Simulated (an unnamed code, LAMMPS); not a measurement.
# Amorphous 32Ga2O3-68GeO2 (mol %) (69 atoms): a short ab initio trajectory, part 2 of 3

Aim: follow amorphous 32Ga2O3-68GeO2 (mol %) (69 atoms) for a short time with forces from DFT, then look at structure and electrons in the last frame.

unnamed code; Kohn-Sham DFT, PBE, PAW (set soft_2), plane waves.

The cell: 12 Ga, 13 Ge and 44 O. The quench rate of 20 K/ps is many orders above laboratory rates. The starting topology of bonds comes from the classical model. The Brillouin zone is sampled at Γ only, in a cell whose shortest periodic width is 10 Å.

So far. Step 3 (Single point at the start): Neighbours are counted within 2.23 Å (O-Ge), 2.50 Å (O-Ga).

### Step 4. Dynamics started at 600 K

A Nosé–Hoover thermostat steers the temperature while disturbing the dynamics little. The time step is 1.0 fs.

Contents of input.yaml:

```yaml
crystal:
  lattice:
    - [10.3277, 0.0, 0.0]
    - [0.0, 10.3277, 0.0]
    - [0.0, 0.0, 10.3277]
  atoms:
    [... the 69 atom lines of step 3 ...]
kpoints:
  mp_grid: { grid: [1, 1, 1] }
hamiltonian:
  xc: pbe
scf:
  occupations: { method: gaussian, width: 0.05 }
output:
  forces: true
md:
  timestep: 1.0
  n_steps: 316
  ensemble: nvt_nose_hoover
  temperature: 600
  initial_velocities: maxwell_boltzmann
  seed: 2259
```

Started as:

```sh
> dft run input.yaml --threads 4 --pin off --max-ram 8192MiB --backend cpu --events-out ev --progress --plain --runs-dir out
```

Numbers of over 12 decimals in the logs are rounded to 6 here.

The log of the run:

```text
Warning: md: disabling space-group detection — thermal motion breaks the input geometry's symmetry, so no spatial operation reduces the k-mesh or symmetrises the density; time reversal is kept, so that k and −k are solved as one point where they differ and the mesh holds both, and exact exchange and, on two spinor components, a DFT+U term hold to it where the run has them: [...]
[...]
Crystal: 69 atoms, lattice volume = 1101.567 Å³
Basis set: ecut = 420 eV, 21559 PW (Γ), exchange–correlation on 144×144×144 points (8 copies of the dense FFT grid, shifted against one another)
Bands: 370, of which v1, the nominal top of the filled ones, is band 301 counted from 1 (300 counted from 0)
Symmetry: 1 space group operations
k-points: 1
[...]
SCF iter   1: F=—  HF=-126190.631611 eV  |F-HF|=—  |Δ(HF+E_count)|=         —  Δρ=3.18e-3  dr2=1.73e-1  ethr=1.77e-3  ⟨swp⟩=6.0  Hψ=1360  notcnv=0  defer=49
[...]
SCF iter   9: F=-126190.601983 eV  HF=-126190.601983 eV  |F-HF|=6.59e-9  |Δ(HF+E_count)|=   1.07e-7  Δρ=2.10e-6  dr2=3.88e-8  ethr=1.15e-11  ⟨swp⟩=4.0  Hψ=1177  notcnv=0
SCF 1 converged in 9 iterations: F = -126190.601983 eV  dr2 = 3.88e-8
[...]
md step     0: t =     0.00 fs  T =   600.0 K  F+E_penalty+E_count = -126190.60198342 eV  E_kin = 5.273808 eV  conserved = -126185.32817547 eV  (9 SCF iters)
[... from here on, the SCF cycles and remarks between the steps are left out ...]
md step     1: t =     1.00 fs  T =   602.1 K  F+E_penalty+E_count = -126190.62020226 eV  E_kin = 5.291828 eV  conserved = -126185.32837400 eV  (8 SCF iters)
md step     2: t =     2.00 fs  T =   603.2 K  F+E_penalty+E_count = -126190.63025468 eV  E_kin = 5.301809 eV  conserved = -126185.32844172 eV  (8 SCF iters)
md step     3: t =     3.00 fs  T =   603.3 K  F+E_penalty+E_count = -126190.63079382 eV  E_kin = 5.302398 eV  conserved = -126185.32838267 eV  (8 SCF iters)
md step     4: t =     4.00 fs  T =   602.3 K  F+E_penalty+E_count = -126190.62235757 eV  E_kin = 5.294102 eV  conserved = -126185.32822681 eV  (8 SCF iters)
md step     5: t =     5.00 fs  T =   600.6 K  F+E_penalty+E_count = -126190.60692296 eV  E_kin = 5.278851 eV  conserved = -126185.32802445 eV  (4 SCF iters)
md step     6: t =     6.00 fs  T =   598.3 K  F+E_penalty+E_count = -126190.58717009 eV  E_kin = 5.259272 eV  conserved = -126185.32783133 eV  (3 SCF iters)
md step     7: t =     7.00 fs  T =   595.9 K  F+E_penalty+E_count = -126190.56567713 eV  E_kin = 5.237906 eV  conserved = -126185.32768766 eV  (3 SCF iters)
md step     8: t =     8.00 fs  T =   593.5 K  F+E_penalty+E_count = -126190.54428483 eV  E_kin = 5.216582 eV  conserved = -126185.32761018 eV  (3 SCF iters)
md step     9: t =     9.00 fs  T =   591.2 K  F+E_penalty+E_count = -126190.52380430 eV  E_kin = 5.196118 eV  conserved = -126185.32759630 eV  (3 SCF iters)
md step    10: t =    10.00 fs  T =   588.9 K  F+E_penalty+E_count = -126190.50411338 eV  E_kin = 5.176422 eV  conserved = -126185.32761827 eV  (8 SCF iters)
md step    11: t =    11.00 fs  T =   586.7 K  F+E_penalty+E_count = -126190.48455290 eV  E_kin = 5.156876 eV  conserved = -126185.32764006 eV  (4 SCF iters)
md step    12: t =    12.00 fs  T =   584.4 K  F+E_penalty+E_count = -126190.46444642 eV  E_kin = 5.136831 eV  conserved = -126185.32763801 eV  (3 SCF iters)
md step    13: t =    13.00 fs  T =   582.1 K  F+E_penalty+E_count = -126190.44356254 eV  E_kin = 5.116078 eV  conserved = -126185.32759251 eV  (3 SCF iters)
md step    14: t =    14.00 fs  T =   579.7 K  F+E_penalty+E_count = -126190.42239023 eV  E_kin = 5.095119 eV  conserved = -126185.32749506 eV  (3 SCF iters)
md step    15: t =    15.00 fs  T =   577.4 K  F+E_penalty+E_count = -126190.40217853 eV  E_kin = 5.075193 eV  conserved = -126185.32735884 eV  (3 SCF iters)
md step    16: t =    16.00 fs  T =   575.5 K  F+E_penalty+E_count = -126190.38476523 eV  E_kin = 5.058116 eV  conserved = -126185.32721041 eV  (3 SCF iters)
md step    17: t =    17.00 fs  T =   574.1 K  F+E_penalty+E_count = -126190.37225409 eV  E_kin = 5.045970 eV  conserved = -126185.32707471 eV  (3 SCF iters)
md step    18: t =    18.00 fs  T =   573.5 K  F+E_penalty+E_count = -126190.36661660 eV  E_kin = 5.040706 eV  conserved = -126185.32697279 eV  (3 SCF iters)
md step    19: t =    19.00 fs  T =   573.8 K  F+E_penalty+E_count = -126190.36928621 eV  E_kin = 5.043736 eV  conserved = -126185.32693015 eV  (3 SCF iters)
md step    20: t =    20.00 fs  T =   575.2 K  F+E_penalty+E_count = -126190.38079875 eV  E_kin = 5.055578 eV  conserved = -126185.32696280 eV  (8 SCF iters)
md step    21: t =    21.00 fs  T =   577.4 K  F+E_penalty+E_count = -126190.40052116 eV  E_kin = 5.075589 eV  conserved = -126185.32707923 eV  (4 SCF iters)
md step    22: t =    22.00 fs  T =   580.4 K  F+E_penalty+E_count = -126190.42650107 eV  E_kin = 5.101809 eV  conserved = -126185.32728611 eV  (4 SCF iters)
md step    23: t =    23.00 fs  T =   583.7 K  F+E_penalty+E_count = -126190.45546067 eV  E_kin = 5.130968 eV  conserved = -126185.32756983 eV  (3 SCF iters)
[...]
md step   309: t =   309.00 fs  T =   697.0 K  F+E_penalty+E_count = -126190.38795702 eV  E_kin = 6.126432 eV  conserved = -126185.32650833 eV  (3 SCF iters)
md step   310: t =   310.00 fs  T =   704.2 K  F+E_penalty+E_count = -126190.46774468 eV  E_kin = 6.189975 eV  conserved = -126185.32698519 eV  (9 SCF iters)
md step   311: t =   311.00 fs  T =   711.4 K  F+E_penalty+E_count = -126190.54750783 eV  E_kin = 6.253019 eV  conserved = -126185.32744002 eV  (4 SCF iters)
md step   312: t =   312.00 fs  T =   717.7 K  F+E_penalty+E_count = -126190.62009269 eV  E_kin = 6.308465 eV  conserved = -126185.32780940 eV  (4 SCF iters)
md step   313: t =   313.00 fs  T =   722.5 K  F+E_penalty+E_count = -126190.67970946 eV  E_kin = 6.350583 eV  conserved = -126185.32804561 eV  (4 SCF iters)
md step   314: t =   314.00 fs  T =   725.4 K  F+E_penalty+E_count = -126190.72270622 eV  E_kin = 6.375779 eV  conserved = -126185.32812092 eV  (4 SCF iters)
md step   315: t =   315.00 fs  T =   726.2 K  F+E_penalty+E_count = -126190.74799951 eV  E_kin = 6.383015 eV  conserved = -126185.32803324 eV  (4 SCF iters)
md step   316: t =   316.00 fs  T =   725.1 K  F+E_penalty+E_count = -126190.75709801 eV  E_kin = 6.373826 eV  conserved = -126185.32780683 eV  (9 SCF iters)
SCF converged after 9 iterations
Free energy (F): -126190.757098 eV
[...]
Internal energy: -126190.757098 eV  (E = F + TS)
E sigma→0 (E₀):  -126190.757098 eV
Fermi energy:    4.045795 eV
[...]
--- Forces (eV/Å), atoms counted from 1 ---
  atom   1  Ga    -0.05714667    -0.92012516    -0.71934151
  atom   2  Ga     0.74076088    -0.95671621     0.96709450
  atom   3  Ga     0.06934195    -0.33383033     1.67691700
  atom   4  Ga     1.67162961     0.23077738    -0.48215612
  atom   5  Ga    -2.16032458    -1.40668422     0.82742277
  atom   6  Ga    -0.70907079     0.32472493    -0.65973930
  atom   7  Ga    -0.18890996     0.11219389     0.02366737
  atom   8  Ga    -1.86170286     0.88574724     0.27507544
  atom   9  Ga     0.16855801     0.41121142     0.73633130
  atom  10  Ga     1.62766281     2.16837367    -0.70206096
  atom  11  Ga     0.21844189     0.12883644     0.83652899
  atom  12  Ga    -0.77005451     1.85792235    -1.19889583
  atom  13  Ge     0.61191890     0.70437259     0.46420023
  atom  14  Ge     0.04541839    -0.02589975    -1.02102095
[...]
atom  68  O     -0.10081420     0.18287551    -0.02150450
  atom  69  O     -0.39956620    -0.60523905    -0.47518598
  max |Σ_I F_I| component: 3.15e-5 eV/Å
--- MD trajectory: 316 steps, t = 0.0 → 316.0 fs ---
  final state: T = 725.1 K   F+E_penalty+E_count = -126190.75709801 eV   E_kin = 6.373826 eV
  conserved energy: peak-to-peak 5.237e-3 eV (7.589e-5 eV/atom) over 316.0 fs
```

Wall time 18 min (4 threads of Intel Xeon 6975P-C (Granite Rapids), shared host); peak memory 1.7 GiB.

The program notes that it switched symmetry off.

The trajectory, sampled:

| time (fs) | T (K) | potential (meV/atom) | conserved (meV/atom) |
| --- | --- | --- | --- |
| 0.0 | 600 | 0.0 | 0.00 |
| 21.0 | 577 | 2.9 | 0.02 |
| 42.0 | 441 | 20.6 | 0.04 |
| 63.0 | 602 | 1.5 | 0.02 |
| 84.0 | 611 | 1.9 | 0.00 |
| 105.0 | 638 | 0.1 | 0.00 |
| 126.0 | 625 | 3.5 | 0.00 |
| 147.0 | 682 | -1.4 | 0.00 |
| 169.0 | 639 | 6.5 | 0.00 |
| 190.0 | 744 | -4.1 | -0.01 |
| 211.0 | 669 | 7.9 | 0.01 |
| 232.0 | 736 | 1.7 | 0.02 |
| 253.0 | 697 | 8.2 | 0.04 |
| 274.0 | 687 | 9.3 | 0.04 |
| 295.0 | 737 | 0.7 | 0.01 |
| 316.0 | 725 | -2.2 | 0.01 |

Mean square displacement from the first frame to the last: Ga 0.54 Å², Ge 0.26 Å², O 0.48 Å².

Table of mean square displacement by time lag:

| time lag (fs) | Ga (Å²) | Ge (Å²) | O (Å²) |
| --- | --- | --- | --- |
| 1.0 | 2.7e-5 | 2.4e-5 | 9.3e-5 |
| 7.0 | 0.00132 | 0.00114 | 0.00442 |
| 14.0 | 0.00516 | 0.00433 | 0.0160 |
| 20.0 | 0.0102 | 0.00827 | 0.0286 |
| 27.0 | 0.0177 | 0.0137 | 0.0436 |
| 33.0 | 0.0253 | 0.0187 | 0.0554 |
| 40.0 | 0.0352 | 0.0248 | 0.0683 |
| 46.0 | 0.0442 | 0.0300 | 0.0789 |
| 53.0 | 0.0552 | 0.0360 | 0.0910 |
| 59.0 | 0.0649 | 0.0412 | 0.101 |
| 66.0 | 0.0761 | 0.0473 | 0.111 |
| 72.0 | 0.0857 | 0.0526 | 0.118 |
| 79.0 | 0.0967 | 0.0591 | 0.127 |
| 86.0 | 0.107 | 0.0659 | 0.136 |
| 92.0 | 0.116 | 0.0719 | 0.144 |
| 99.0 | 0.127 | 0.0788 | 0.154 |
| 105.0 | 0.136 | 0.0846 | 0.162 |
| 112.0 | 0.146 | 0.0909 | 0.171 |
| 118.0 | 0.155 | 0.0961 | 0.178 |
| 125.0 | 0.165 | 0.102 | 0.188 |
| 131.0 | 0.174 | 0.107 | 0.197 |
| 138.0 | 0.185 | 0.113 | 0.207 |
| 144.0 | 0.194 | 0.117 | 0.217 |
| 151.0 | 0.205 | 0.123 | 0.228 |
| 158.0 | 0.215 | 0.128 | 0.239 |

Over the second half of 316 fs the temperature averages 700 K with swings of 47 K r.m.s. The conserved energy stays within 0.076 meV/atom, peak to peak. From first frame to last Ga has the largest mean square displacement, 0.54 Å² at the end; the farthest move is 1.53 Å. The mean temperature of 700 K lies well off the 600 K of the input, so the thermostat hasn't yet brought the run to equilibrium. The count of bonds goes from 112 in the first frame to 107 in the last, by one set of cutoffs: 7 pairs passed out of them and 2 came within. The run spans 0.32 ps, too short for its means to be equilibrium values.

### Step 5. Structure statistics late in the run

The g(r) is a mean over the second half; what follows it is taken at the last frame.

Bonds before and after, by the cutoffs listed below:

| pair | bonds before | bonds after | mean before (Å) | mean after (Å) | spread before (Å) | spread after (Å) |
| --- | --- | --- | --- | --- | --- | --- |
| O-Ge | 53 | 54 | 1.748 | 1.806 | 0.038 | 0.076 |
| O-Ga | 59 | 53 | 2.034 | 1.954 | 0.140 | 0.148 |

Density 3.75 g/cm³, 15.96 Å³ an atom.

Mean of 14 frames. g(r), total and by pair (bins of 0.2 Å):

| r (Å) | total | O-O | O-Ge | O-Ga | Ge-Ge | Ge-Ga | Ga-Ga |
| --- | --- | --- | --- | --- | --- | --- | --- |
| 1.60 | 0.23 | 0.00 | 0.91 | 0.04 | 0.00 | 0.00 | 0.00 |
| 1.80 | 3.71 | 0.00 | 10.79 | 5.09 | 0.00 | 0.00 | 0.00 |
| 2.00 | 1.35 | 0.00 | 0.87 | 5.12 | 0.00 | 0.00 | 0.00 |
| 2.20 | 0.26 | 0.00 | 0.13 | 1.02 | 0.00 | 0.00 | 0.00 |
| 2.40 | 0.19 | 0.27 | 0.01 | 0.37 | 0.00 | 0.00 | 0.00 |
| 2.60 | 0.57 | 1.27 | 0.01 | 0.18 | 0.00 | 0.00 | 0.31 |
| 2.80 | 1.11 | 2.48 | 0.03 | 0.22 | 0.00 | 0.25 | 1.00 |
| 3.00 | 1.43 | 2.81 | 0.14 | 0.30 | 0.08 | 1.12 | 3.56 |
| 3.20 | 1.09 | 1.44 | 0.22 | 0.51 | 3.88 | 1.59 | 3.18 |
| 3.40 | 0.94 | 0.78 | 0.34 | 0.54 | 3.13 | 3.19 | 3.29 |
| 3.60 | 0.84 | 0.77 | 0.79 | 0.83 | 0.40 | 1.67 | 1.19 |
| 3.80 | 0.91 | 0.70 | 1.30 | 1.13 | 0.08 | 0.55 | 0.88 |
| 4.00 | 0.94 | 0.64 | 1.41 | 1.33 | 0.02 | 0.33 | 0.79 |
| 4.20 | 1.12 | 0.66 | 1.50 | 1.78 | 0.25 | 0.96 | 0.79 |
| 4.40 | 1.16 | 0.61 | 1.53 | 2.06 | 0.46 | 0.76 | 0.65 |
| 4.60 | 1.10 | 0.76 | 1.34 | 1.54 | 0.64 | 1.08 | 0.98 |
| 4.80 | 1.00 | 0.92 | 1.05 | 1.06 | 1.45 | 0.93 | 0.95 |
| 5.00 | 0.94 | 1.09 | 0.80 | 0.81 | 0.98 | 1.08 | 0.73 |

Bonds by pair of elements; cutoffs follow the first minimum of g(r), held within bounds set by covalent radii, and pairs that aren't listed don't count as bonded:

| pair A-B | cutoff (Å) | bonds | mean length (Å) | spread (Å) | shortest (Å) | B about A | A about B |
| --- | --- | --- | --- | --- | --- | --- | --- |
| O-Ge | 2.27 | 54 | 1.81 | 0.076 | 1.69 | 1.23 | 4.15 |
| O-Ga | 2.5 | 53 | 1.95 | 0.148 | 1.72 | 1.21 | 4.42 |

How many atoms have how many bonded neighbours:

| element | mean | 2 | 3 | 4 | 5 |
| --- | --- | --- | --- | --- | --- |
| Ga | 4.42 | 0 | 1 | 5 | 6 |
| Ge | 4.15 | 0 | 0 | 11 | 2 |
| O | 2.43 | 26 | 17 | 1 | 0 |

Bond angles (no mean is given where the spread exceeds 20°):

| angle | count | mean (°) | spread (°) |
| --- | --- | --- | --- |
| O-Ga-O | 93 | - | - |
| O-Ge-O | 86 | 109 | 15.4 |
| Ga-O-Ge | 37 | 126 | 19.7 |
| Ga-O-Ga | 30 | 111 | 15.6 |
| Ge-O-Ge | 16 | 133 | 7.6 |

Oxygen atoms by the number of network formers (Si, P, Ge, B, Al, As, Ga) bound to them:

| network formers bound to O | O atoms | per cent |
| --- | --- | --- |
| 0 | 0 | 0 |
| 1 | 0 | 0 |
| 2 | 26 | 59.1 |
| 3 | 17 | 38.6 |
| 4 | 1 | 2.3 |

Network units: each former by its oxygen neighbours and how many of them bridge to another former:

| former | O neighbours | bridging O | atoms |
| --- | --- | --- | --- |
| Ge | 4 | 4 | 11 |
| Ge | 5 | 5 | 2 |
| Ga | 3 | 3 | 1 |
| Ga | 4 | 4 | 5 |
| Ga | 5 | 5 | 6 |

Bond length by coordination (bonds to H left out):

| element | coordination | atoms | mean bond length (Å) |
| --- | --- | --- | --- |
| Ga | 3 | 1 | 1.74 |
| Ga | 4 | 5 | 1.94 |
| Ga | 5 | 6 | 1.99 |
| Ge | 4 | 11 | 1.79 |
| Ge | 5 | 2 | 1.86 |
| O | 2 | 26 | 1.8 |
| O | 3 | 17 | 1.94 |
| O | 4 | 1 | 2.08 |

Rings of the network by King's shortest-path rule, up to 12 atoms, one path for each pair of neighbours; H, halogens, alkali and alkaline-earth atoms are left out, and the last column divides by all other atoms, bonded or not:

| ring size (atoms) | rings | per network atom |
| --- | --- | --- |
| 4 | 12 | 0.174 |
| 6 | 13 | 0.188 |
| 8 | 27 | 0.391 |
| 10 | 29 | 0.42 |
| 12 | 14 | 0.203 |

For some of the pairs, g(r) has its first main peak near 3.0 Å (O-O), 1.8 Å (O-Ge), 1.9 Å (O-Ga), 3.3 Å (Ge-Ge) and 3.4 Å (Ge-Ga). By these cutoffs 50 % of Ga atoms have 5, 85 % of Ge atoms have 4 and 59 % of O atoms have 2 bonded neighbours. 59 % of the oxygens bridge two formers (Ge and Ga) and 0 % are non-bridging; 39 % join three; 2 % join four. The commonest Ge unit has 4 oxygens, 4 of them shared with other formers (11 of 13 atoms). Rings of 10 atoms are the most common (31 % of those counted); sizes run from 4 to 12, where the search stops.

(Part 2 of 3 ends here.)

[Logs are printed without paths, hosts, clocks, repeated set-up lines and the standing remarks that a program may print on its own settings, such as how far it seeks lower states.]

[Hosts, paths, dates, database ids (printed as entryN), source tags and the programs' standing remarks are cut or masked in the printed files.]
